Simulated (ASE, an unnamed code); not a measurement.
# Settings and their price: (17,0) carbon nanotube (136 atoms)

The cell holds 136 atoms: 136 C. Its edges and angles: a = 25.312 Å, b = 25.255 Å, c = 8.522 Å, α = 90.0°, β = 90.0°, γ = 90.0°. It derives from C (graphene). Graphene sheet (a = 2.46 Å) rolled into a (17,0) tube of diameter 13.31 Å, 2 periods, 12 Å of vacuum; not relaxed, displaced by a Gaussian of 0.02 Å. Vacuum lies along a and b. The structure repeats along c.

Geometry: as in the input.

Reference run: Kohn-Sham DFT, PBE+D4, PAW (set soft_2), plane waves (unnamed code), cutoff 420 eV, Γ point, gaussian smearing of 0.05 eV.

* r.m.s. force component: 1.103 eV/Å
* SCF cycles: 15
* time: 18 s on 16 threads of Arm Neoverse V2, shared host

Variants, in no order:
A. support functions high
B. exchange-correlation on the plain grid
C. support functions medium

**Question.** Rank the variants by how far their forces lie from the reference's, least first.

B, A, C.

| variant | Δ force, r.m.s. (meV/Å) | share of r.m.s. force (%) |
| --- | --- | --- |
| B. exchange-correlation on the plain grid | 0.189 | 0.0171 |
| A. support functions high | 0.56 | 0.0508 |
| C. support functions medium | 0.904 | 0.0819 |

[Hosts, paths, dates, database ids (printed as entryN), source tags and the programs' standing remarks are cut or masked in the printed files.]
